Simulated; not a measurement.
# How the conductance of Ag/AlN/Ag changes with thickness

How fast does the current through Ag/AlN/Ag fall with each added layer? Both electrodes are Ag fcc(001); the barrier is AlN rock salt(001) (non-polar). In the first transport cell, after relaxation, the nearest pair of electrode and barrier is Ag–N at 2.61 Å, along the normal, at the lower face and Ag–N at 2.61 Å, along the normal, at the upper one. All share a net of side 2.878 Å, which strains the lower electrode by -1.9 % and the barrier by +0.0 %, against typed lattice constants near PBE's. The first steps treat the bulk electrodes alone.

Program: an electronic-structure code. Level of theory: PBE DFT, plane waves, PAW files, in the first sound run; inputs show where later runs differ. Results are calculated unless marked as measured.

Most raw output is cut from this account.

### Step 1. The structure

Symmetry: I4/mmm, No. 139, tetragonal system. Conventional cell: a = 2.878 Å, b = 2.878 Å, c = 4.206 Å, α = 90.00°, β = 90.00°, γ = 90.00°. Nearest to Ag lie 12 Ag at 2.88 to 2.93 Å.

### Step 2. The strained electrode

The electrode is held to the junction's net and relaxed along the normal; its spacing is used for the ideal lead layers.

Input file input.yaml:

```yaml
crystal:
  lattice:
    - [2.878, 0.0, 0.0]
    - [0.0, 2.878, 0.0]
    - [0.0, 0.0, 4.2059253572]
  atoms:
    - { symbol: Ag, position: [0.0, 0.0, 0.0] }
    - { symbol: Ag, position: [0.5, 0.5, 0.5] }
kpoints:
  mp_grid: { grid: [12, 12, 7] }
scf:
  occupations: { method: fermi_dirac, width: 0.1 }
  max_iter: 150
hamiltonian:
  xc: pbe
relax:
  f_tol: 0.01
  max_steps: 40
  cell: { fix: [a, b, angles] }
```

Launch:

```
$ dft run input.yaml --threads 4 --pin off --max-ram 10240MiB --backend cpu --events-out ev --progress --plain --runs-dir out
```

Wall time 3.3 s (4 threads of Arm Neoverse V2, shared host); peak memory 0.37 GiB; 11 s of CPU time.

The steps of the relaxation:

```
step  energy less that of the first step (eV)  largest force component (eV/Å)  pressure (GPa)  volume (Å³)
   1                                   0.0000                          0.0000            2.44        34.84
   2                                  -0.0008                          0.0000            1.41        35.20
   3                                  -0.0009                          0.0000            1.58        35.14
  4*                                  -0.0010                          0.0000            1.57        35.14
```

Relaxation steps marked * repeat the geometry before them on a plane-wave basis chosen anew for their cell, so energy and pressure can jump there.

Forces are held to the 32 operations that the run works with; a distortion that breaks them can't arise in this run.

```
conventional cell, symmetrised  before  after  change
                         a (Å)   2.878  2.878  +0.0 %
                         b (Å)   2.878  2.878  +0.0 %
                         c (Å)   4.206  4.243  +0.9 %
              volume (Å³/atom)   17.42  17.57  +0.9 %
```

Final coordinates:

```cif
data_structure
_symmetry_space_group_name_H-M 'P 1'
_symmetry_Int_Tables_number 1
_cell_length_a 2.8780
_cell_length_b 2.8780
_cell_length_c 4.2429
_cell_angle_alpha 90.000
_cell_angle_beta 90.000
_cell_angle_gamma 90.000
_cell_volume 35.14
loop_
_atom_site_label
_atom_site_type_symbol
_atom_site_fract_x
_atom_site_fract_y
_atom_site_fract_z
_atom_site_occupancy
Ag1 Ag 0.00000 0.00000 0.00000 1
Ag2 Ag 0.50000 0.50000 0.50000 1
```

Numbers from this step:

```yaml
free_energy: -15181.1057 eV
fermi_energy: 16.69 eV
pressure: 1.574 GPa
```

### Step 3. Relaxing the interfaces

System of this step: Ag/AlN/Ag. The cell holds 16 atoms: 8 Ag, 4 N and 4 Al. Its edges and angles: a = 2.878 Å, b = 2.878 Å, c = 39.143 Å, α = 90.0°, β = 90.0°, γ = 90.0°. Vacuum lies along c.

Tunnelling depends exponentially on distance, so the interfaces are relaxed first. A short slab in vacuum serves: only the barrier and the layers next to it are taken over, and later cells can add or drop layers in the barrier's middle. The dipole correction removes the field that unlike faces would set up across the vacuum.

Input file input.yaml:

```yaml
crystal:
  lattice:
    - [2.878, 0.0, 0.0]
    - [0.0, 2.878, 0.0]
    - [0.0, 0.0, 39.1426641076]
  atoms:
    - { symbol: Ag, position: [0.5, 0.5, 0.20438057] }
    - { symbol: Ag, position: [0.0, 0.0, 0.2581061588] }
    - { symbol: Ag, position: [0.5, 0.5, 0.3118317477] }
    - { symbol: Ag, position: [0.0, 0.0, 0.3655573365] }
    - { symbol: "N", position: [0.0, 0.0, 0.422017469] }
    - { symbol: Al, position: [0.5, 0.5, 0.422017469] }
    - { symbol: "N", position: [0.5, 0.5, 0.474005823] }
    - { symbol: Al, position: [0.0, 0.0, 0.474005823] }
    - { symbol: "N", position: [0.0, 0.0, 0.525994177] }
    - { symbol: Al, position: [0.5, 0.5, 0.525994177] }
    - { symbol: "N", position: [0.5, 0.5, 0.577982531] }
    - { symbol: Al, position: [0.0, 0.0, 0.577982531] }
    - { symbol: Ag, position: [0.5, 0.5, 0.6344426635] }
    - { symbol: Ag, position: [0.0, 0.0, 0.6881682523] }
    - { symbol: Ag, position: [0.5, 0.5, 0.7418938412] }
    - { symbol: Ag, position: [0.0, 0.0, 0.79561943] }
kpoints:
  mp_grid: { grid: [8, 8, 1] }
scf:
  occupations: { method: fermi_dirac, width: 0.1 }
  max_iter: 150
hamiltonian:
  xc: pbe
efield:
  axis: 3
  dipole_correction: true
relax:
  f_tol: 0.04
  max_steps: 60
output:
  forces: true
```

The job ended after 48 s (4 threads; peak memory 1.1 GiB).

The steps of the relaxation:

```csv
step,energy less that of the first step (eV),largest force component (eV/Å)
1,0.0000,1.4660
2,-0.3059,0.5535
3,-0.4066,0.3620
4,-0.4131,0.3905
5,-0.4286,0.0310
6,-0.4286,0.0316
```

The run keeps the 8 symmetry operations that it works with, so distortions that break them were not tested.

The atoms that moved most (Å):

```
atom     dx     dy      dz  length
Ag15  0.000  0.000   0.430   0.430
 Ag2  0.000  0.000  -0.430   0.430
Ag13  0.000  0.000   0.420   0.420
 Ag4  0.000  0.000  -0.420   0.420
Ag16  0.000  0.000   0.415   0.415
 Ag1  0.000  0.000  -0.415   0.415
Ag14  0.000  0.000   0.396   0.396
 Ag3  0.000  0.000  -0.396   0.396
```

This step gave:

```yaml
free_energy: -64417.3823 eV
fermi_energy: 8.419 eV
work_function_upper_face: 4.197 eV
work_function_lower_face: 4.197 eV
dipole_moment: -3.24e-6 e·Å
dipole_field: -1.81e-6 V/Å
```

The largest force component on a free atom ends at 0.032 eV/Å. The work functions of the outer faces are 4.20 and 4.20 eV.

### Step 4. The open system: T(E)

This step: PBE DFT, plane waves, PAW files; ballistic transmission by layer matching between semi-infinite leads.

System of this step: Ag/AlN/Ag. The cell holds 24 atoms: 16 Ag, 4 N and 4 Al. Cell: a = 2.878 Å, b = 2.878 Å, c = 54.980 Å, α = 90.0°, β = 90.0°, γ = 90.0°. Regions: left electrode, 8 atoms (8 Ag); barrier, 8 atoms (4 N and 4 Al); right electrode, 8 atoms (8 Ag). Vacuum lies along c.

The relaxed core is set between ideal electrode layers (this cell holds 4 atomic planes between the electrodes; where that differs from the relaxed slab, whole periods were copied in or cut out without a new relaxation), which the solver continues as semi-infinite leads. A wide energy window on a coarse mesh (12×12) shows where the Fermi level lies against the barrier's bands; the projected density of states shows how far the metals' states reach in.

Input file input.yaml:

```yaml
crystal:
  lattice:
    - [2.878, 0.0, 0.0]
    - [0.0, 2.878, 0.0]
    - [0.0, 0.0, 54.980002092]
  atoms:
    - { symbol: Ag, position: [0.5, 0.5, 0.1273190203] }
    - { symbol: Ag, position: [0.0, 0.0, 0.1659049608] }
    - { symbol: Ag, position: [0.5, 0.5, 0.2044909014] }
    - { symbol: Ag, position: [0.0, 0.0, 0.2430768419] }
    - { symbol: Ag, position: [0.5, 0.5, 0.2816627825] }
    - { symbol: Ag, position: [0.0, 0.0, 0.3202487231] }
    - { symbol: Ag, position: [0.5, 0.5, 0.3588346636] }
    - { symbol: Ag, position: [0.0, 0.0, 0.3966532477] }
    - { symbol: "N", position: [0.0, 0.0, 0.4441733532] }
    - { symbol: Al, position: [0.5, 0.5, 0.4443403123] }
    - { symbol: "N", position: [0.5, 0.5, 0.4814875209] }
    - { symbol: Al, position: [0.0, 0.0, 0.4814981093] }
    - { symbol: "N", position: [0.0, 0.0, 0.5185124399] }
    - { symbol: Al, position: [0.5, 0.5, 0.5185018284] }
    - { symbol: "N", position: [0.5, 0.5, 0.5558266118] }
    - { symbol: Al, position: [0.0, 0.0, 0.5556596398] }
    - { symbol: Ag, position: [0.5, 0.5, 0.6033467519] }
    - { symbol: Ag, position: [0.0, 0.0, 0.6411653364] }
    - { symbol: Ag, position: [0.5, 0.5, 0.6797512769] }
    - { symbol: Ag, position: [0.0, 0.0, 0.7183372175] }
    - { symbol: Ag, position: [0.5, 0.5, 0.7569231581] }
    - { symbol: Ag, position: [0.0, 0.0, 0.7955090986] }
    - { symbol: Ag, position: [0.5, 0.5, 0.8340950392] }
    - { symbol: Ag, position: [0.0, 0.0, 0.8726809797] }
kpoints:
  mp_grid: { grid: [10, 10, 1] }
scf:
  occupations: { method: fermi_dirac, width: 0.1 }
  max_iter: 150
hamiltonian:
  xc: pbe
output:
  transmission:
    kmesh: [12, 12]
    e_range: [-2, 3]
    de: 0.1
    leads: [[3, 4], [20, 21]]
  dos: { projected: true, e_range: [-6, 5], de: 0.05 }
  write_potential: true
  write_density: true
  volumetric_format: npy
  elf: true
```

Wall time 80 s (4 threads); peak memory 3.1 GiB; 5.2 min of CPU time.

Numbers from this step:

```
free energy                                         : -125141.7900 eV
Fermi energy                                        : 11.22 eV
level to which the leads are filled                 : 0 eV from the Fermi level
transmission at the Fermi level (a spin, zone mean) : 0.001735
channels of the lower lead                          : 0.9236
channels of the upper lead                          : 0.9236
potential step in the lower lead                    : 16.5 meV
potential step in the upper lead                    : 20.9 meV
```

One spin. Transmission, zone mean against energy, zero at the Fermi level:

```
energy (eV)  transmission, zone mean
      -2.00                   0.0738
      -1.90                   0.0304
      -1.70                   0.0106
      -1.60                  0.00793
      -1.50                  0.00634
      -1.30                  0.00445
      -1.20                  0.00385
      -1.10                  0.00338
      -0.90                  0.00271
      -0.80                  0.00247
      -0.60                  0.00213
      -0.50                  0.00200
      -0.40                  0.00191
      -0.20                  0.00179
      -0.10                  0.00175
       0.00                  0.00173
       0.20                  0.00175
       0.30                  0.00179
       0.40                  0.00186
       0.60                  0.00213
       0.70                  0.00233
       0.80                  0.00261
       1.00                  0.00348
       1.10                  0.00401
       1.20                  0.00406
       1.40                  0.00748
       1.50                   0.0118
       1.60                   0.0156
       1.80                   0.0271
       1.90                   0.0246
       2.10                   0.0125
       2.20                  0.00904
       2.30                  0.00913
       2.50                  0.00817
       2.60                  0.00690
       2.70                  0.00572
       2.90                  0.00793
       3.00                  0.00894
```

One spin. The open channels, zone mean by energy, zero at the Fermi level:

```
energy (eV)  lower lead  upper lead
      -2.00       0.562       0.562
      -1.90       0.618       0.618
      -1.70       0.646       0.646
      -1.60       0.701       0.701
      -1.50       0.701       0.701
      -1.30       0.757       0.757
      -1.20       0.757       0.757
      -1.10       0.757       0.757
      -0.90       0.757       0.757
      -0.80       0.757       0.757
      -0.60       0.812       0.812
      -0.50       0.812       0.812
      -0.40       0.840       0.840
      -0.20       0.868       0.868
      -0.10       0.868       0.868
       0.00       0.924       0.924
       0.20       0.868       0.868
       0.30       0.896       0.896
       0.40       0.951       0.951
       0.60       0.951       0.951
       0.70       0.951       0.951
       0.80       0.951       0.951
       1.00        1.01        1.01
       1.10       0.951       0.951
       1.20       0.944       0.944
       1.40       0.917       0.917
       1.50       0.972       0.972
       1.60       0.889       0.889
       1.80       0.889       0.889
       1.90       0.931       0.931
       2.10       0.819       0.819
       2.20       0.819       0.819
       2.30       0.764       0.819
       2.50       0.819       0.819
       2.60       0.819       0.819
       2.70       0.819       0.819
       2.90       0.819       0.819
       3.00       0.708       0.708
```

Transmission over k1 and k2. At 0.0000 eV from the Fermi level.

Ten even steps from '0' (0.00 × 1e-2) to '9' (3.12 × 1e-2):
```
000000100000
000000000000
000001210000
000000000000
000101310100
010203930201
000101310100
000000000000
000001210000
000000000000
000000100000
000000000000
```
Columns: k1 (b1) from -0.5 to 0.417; rows upwards: k2 (b2) from -0.5 to 0.417.

Open channels of the lower lead over k1 and k2. At 0.0000 eV from the Fermi level.

Values, 12 rows by 12 columns:
```
0.00 0.00 1.00 1.00 1.00 1.00 1.00 1.00 1.00 1.00 1.00 0.00
0.00 1.00 1.00 1.00 1.00 1.00 1.00 1.00 1.00 1.00 1.00 1.00
0.00 1.00 1.00 1.00 1.00 1.00 1.00 1.00 1.00 1.00 1.00 1.00
2.00 1.00 1.00 1.00 1.00 1.00 1.00 1.00 1.00 1.00 1.00 1.00
2.00 1.00 1.00 1.00 1.00 1.00 1.00 1.00 1.00 1.00 1.00 1.00
0.00 1.00 1.00 1.00 1.00 1.00 1.00 1.00 1.00 1.00 1.00 1.00
2.00 1.00 1.00 1.00 1.00 1.00 1.00 1.00 1.00 1.00 1.00 1.00
2.00 1.00 1.00 1.00 1.00 1.00 1.00 1.00 1.00 1.00 1.00 1.00
0.00 1.00 1.00 1.00 1.00 1.00 1.00 1.00 1.00 1.00 1.00 1.00
0.00 1.00 1.00 1.00 1.00 1.00 1.00 1.00 1.00 1.00 1.00 1.00
0.00 0.00 1.00 1.00 1.00 1.00 1.00 1.00 1.00 1.00 1.00 0.00
0.00 0.00 0.00 0.00 2.00 2.00 0.00 2.00 2.00 0.00 0.00 0.00
```
Columns: k1 (b1) from -0.5 to 0.417; rows upwards: k2 (b2) from -0.5 to 0.417.

Projected DOS an atom over height of the atomic layer and energy from the Fermi level. Layers: Ag Ag Ag Ag Ag Ag Ag Ag AlN AlN AlN AlN Ag Ag Ag Ag Ag Ag Ag Ag; projections on atoms miss part of the total, and the computed bands can run out at the top of the range; a column is the mean of 2 neighbouring layers, the last of those left over.

Values in states/eV, 22 rows by 10 columns, each cell a mean:
```
0.09 0.17 0.14 0.11 0.19 0.19 0.11 0.14 0.17 0.09
0.11 0.17 0.14 0.15 0.15 0.15 0.15 0.14 0.17 0.11
0.15 0.10 0.17 0.27 0.17 0.17 0.27 0.17 0.10 0.15
0.25 0.12 0.13 0.19 0.09 0.09 0.19 0.13 0.12 0.25
0.10 0.09 0.07 0.07 0.08 0.08 0.07 0.07 0.09 0.10
0.11 0.12 0.10 0.10 0.10 0.10 0.10 0.10 0.12 0.11
0.15 0.13 0.13 0.12 0.12 0.12 0.12 0.13 0.13 0.15
0.18 0.14 0.13 0.13 0.08 0.08 0.13 0.13 0.14 0.18
0.21 0.16 0.15 0.16 0.06 0.06 0.16 0.15 0.16 0.21
0.23 0.18 0.18 0.18 0.05 0.05 0.18 0.18 0.18 0.23
0.25 0.23 0.23 0.21 0.05 0.05 0.21 0.23 0.23 0.25
0.23 0.22 0.23 0.20 0.04 0.04 0.20 0.23 0.22 0.23
0.23 0.21 0.22 0.20 0.05 0.05 0.20 0.22 0.21 0.23
0.22 0.21 0.21 0.20 0.16 0.16 0.20 0.21 0.21 0.22
0.23 0.22 0.23 0.35 0.49 0.49 0.35 0.23 0.22 0.23
1.27 1.53 1.48 1.30 0.57 0.57 1.30 1.48 1.53 1.27
4.12 3.17 3.24 3.11 0.52 0.52 3.11 3.24 3.17 4.12
3.58 3.22 3.11 3.22 0.51 0.51 3.22 3.11 3.22 3.58
3.33 3.33 3.32 3.50 0.54 0.54 3.50 3.32 3.33 3.33
2.90 3.03 3.08 2.92 0.39 0.39 2.92 3.08 3.03 2.90
2.88 2.35 2.39 2.83 0.35 0.35 2.83 2.39 2.35 2.88
2.13 3.27 3.20 2.91 0.40 0.40 2.91 3.20 3.27 2.13
```
Columns: height of the atomic layer (Å) from 8.06 to 46.9 (not evenly spaced); rows upwards: energy from the Fermi level (eV) from -6 to 5.

Electrostatic potential energy in the ca plane at fractional y = 0.000, with atoms of Ag and N and Al within 0.2 Å of it. With pseudopotentials it is smooth inside the atoms' cores, unlike the true potential.

Values in eV, 5 rows by 16 columns, each cell a mean:
```
-18  -1  -3  -1 -15  -3  -3  -3  12  14   4 -25   0  14  10 -22
 10  10   3   7  10  10   4   6  13  13  11   1  10  13  13   2
 11  11   9  10  10  11  10  11  13  12  13  11  13  12  13  11
  5   9  -2   4   5   8  -1   2  13  13   9  -9   7  13  12  -6
-25  -6   0  -1 -22  -8  -1  -3  12  14   2 -29  -2  14   9 -25
```
Columns run along c (16.0 Å, from fractional 0.43 to 0.73 of the cell; values clipped at the 3rd and 97th percentile), rows up along a (2.9 Å). Atoms in or near the plane, at fractional coordinates: N at (0.44, 0.00), Al at (0.48, 0.00), N at (0.52, 0.00), Al at (0.56, 0.00), Ag at (0.64, 0.00), Ag at (0.72, 0.00).

ELF in the ca plane at fractional y = 0.000, with atoms of Ag and N and Al within 0.2 Å of it. It is the smooth field of the valence electrons, not physical close to the nuclei.

Values, 5 rows by 16 columns, each cell a mean:
```
0.66 0.70 0.07 0.32 0.67 0.71 0.10 0.10 0.21 0.19 0.26 0.63 0.30 0.17 0.19 0.58
0.57 0.33 0.14 0.15 0.53 0.37 0.14 0.16 0.15 0.18 0.19 0.28 0.19 0.17 0.18 0.26
0.24 0.12 0.15 0.11 0.21 0.14 0.14 0.15 0.13 0.17 0.19 0.17 0.19 0.17 0.18 0.17
0.72 0.48 0.11 0.19 0.69 0.53 0.12 0.15 0.17 0.18 0.20 0.40 0.22 0.17 0.18 0.36
0.51 0.74 0.08 0.37 0.55 0.72 0.12 0.09 0.22 0.20 0.28 0.71 0.33 0.17 0.20 0.66
```
Columns run along c (16.0 Å, from fractional 0.43 to 0.73 of the cell), rows up along a (2.9 Å). Atoms in or near the plane, at fractional coordinates: N at (0.44, 0.00), Al at (0.48, 0.00), N at (0.52, 0.00), Al at (0.56, 0.00), Ag at (0.64, 0.00), Ag at (0.72, 0.00).

Valence density in the ca plane at fractional y = 0.000, with atoms of Ag and N and Al within 0.2 Å of it. It is the smooth field of the valence electrons, not physical close to the nuclei.

Ten steps, logarithmic in the rise over the least value, from '0' (0 e/Å³) to '9' (19 e/Å³), each cell a mean:
```
00002589852000013799731245653100012456532000
00001367631000012566520124432100011244321100
01101123211011001233210012211011100122210011
11100111110011100111100001110001100011100011
11100112110011101122100011110011100111110011
00001245421000011355310123321111111233311111
00002578741000013688631135542100012355431000
00002699962000014799841246653200012466642000
```
Columns run along c (16.0 Å, from fractional 0.27 to 0.57 of the cell), rows up along a (2.9 Å). Atoms in or near the plane, at fractional coordinates: Ag at (0.32, 0.00), Ag at (0.40, 0.00), N at (0.44, 0.00), Al at (0.48, 0.00), N at (0.52, 0.00), Al at (0.56, 0.00).

At the Fermi level the transmission is 0.0017, as a zone mean for one spin on this coarse mesh. At the Fermi level the layers of this cell's barrier hold from 0.015 to 0.082 states an eV and atom. In the worse lead the potential repeats within 21 meV, which the program lets pass.

(Part 1 of 3 ends here.)

[Logs are printed without paths, hosts, clocks, repeated set-up lines and the standing remarks that a program may print on its own settings, such as how far it seeks lower states.]

[Hosts, paths, dates, database ids (printed as entryN), source tags and the programs' standing remarks are cut or masked in the printed files.]
